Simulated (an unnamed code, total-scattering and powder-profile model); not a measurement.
## The PDF of RbGeF₃

Space group Pm-3m (no. 221), a = 4.4256 Å.

| site | atom | x | y | z |
| --- | --- | --- | --- | --- |
| 1a | Rb | 0 | 0 | 0 |
| 1b | Ge | 1/2 | 1/2 | 1/2 |
| 3c | F | 1/2 | 1/2 | 0 |

A made-up structure: cell and coordinates come from a r2SCAN relaxation of a made-up starting structure.

Simulated PDF in the usual small-box form: Gaussian pair peaks weighted by bi bj/⟨b⟩² (atomic numbers for X-rays), the baseline −4πρ₀r, resolution damping and a Fourier cut at Qmax. Settings: neutron weights, Uiso Rb 0.0086, Ge 0.0095, F 0.0152 Å², Qmax 35 Å⁻¹, Qdamp 0.017 Å⁻¹, Qbroad 0.01 Å⁻¹, δ₂ 1 Å², r up to 10.0 Å.

Q: Where are the maxima of G(r), and which pairs make the first ones?

| maximum (Å) | G (Å⁻²) | heaviest pairs near it |
| --- | --- | --- |
| 2.21 | 1.8 | Ge–F 2.213 Å, 6 per Ge on average |
| 3.13 | 4.6 | Rb–F 3.129 Å, 12 per Rb on average; F–F 3.129 Å, 8 per F on average |
| 3.83 | 0.8 | Rb–Ge 3.833 Å, 8 per Rb on average |

Weights bi bj/⟨b⟩² an atom pair: Rb–Rb 1.21, Rb–Ge 1.40, Rb–F 0.96, Ge–Ge 1.61, Ge–F 1.11, F–F 0.77.

Maxima of clear prominence from the shortest distance on, r in Å (G in Å⁻²): 2.21 (1.8), 3.13 (4.6), 3.83 (0.8), 4.42 (0.6), 4.95 (2.1), 5.41 (3.8), 6.28 (1.0), 6.98 (1.4), 7.31 (1.1), 8.26 (4.5), 9.27 (2.2).

Partial contributions at the maxima (each with its share of the baseline):

```csv
r (Å),Rb-Rb,Rb-Ge,Rb-F,Ge-Ge,Ge-F,F-F
2.20,-0.1,-0.2,-0.4,-0.1,3.0,-0.4
3.10,-0.1,-0.2,3.4,-0.1,-0.6,2.2
3.80,-0.1,3.2,-0.6,-0.2,-0.7,-0.8
4.40,0.8,-0.4,-0.7,1.1,-0.8,0.6
5.00,-0.2,-0.4,-0.7,-0.2,4.3,-0.8
5.40,-0.2,-0.4,3.5,-0.3,-1.0,2.1
6.30,1.1,-0.5,-1.1,1.4,-0.7,0.7
7.00,-0.2,-0.3,2.3,-0.3,-1.0,1.0
7.30,-0.2,4.6,-0.7,-0.3,-1.4,-0.8
8.30,-0.3,-0.7,4.3,-0.4,-1.2,2.4
9.30,-0.3,-0.6,1.7,-0.4,1.4,0.5
```

Measured cost: 9.5 s on 4 threads of Intel Xeon Platinum 8375C at 2.90GHz (Ice Lake), shared host (unnamed code, cell relaxation, r2SCAN, RbGeF3, 5 atoms, k-mesh 6×6×6, cutoff 500 eV).

[Logs are printed without paths, hosts, clocks, repeated set-up lines and the standing remarks that a program may print on its own settings, such as how far it seeks lower states.]

[A formula made up here can match a known compound.]
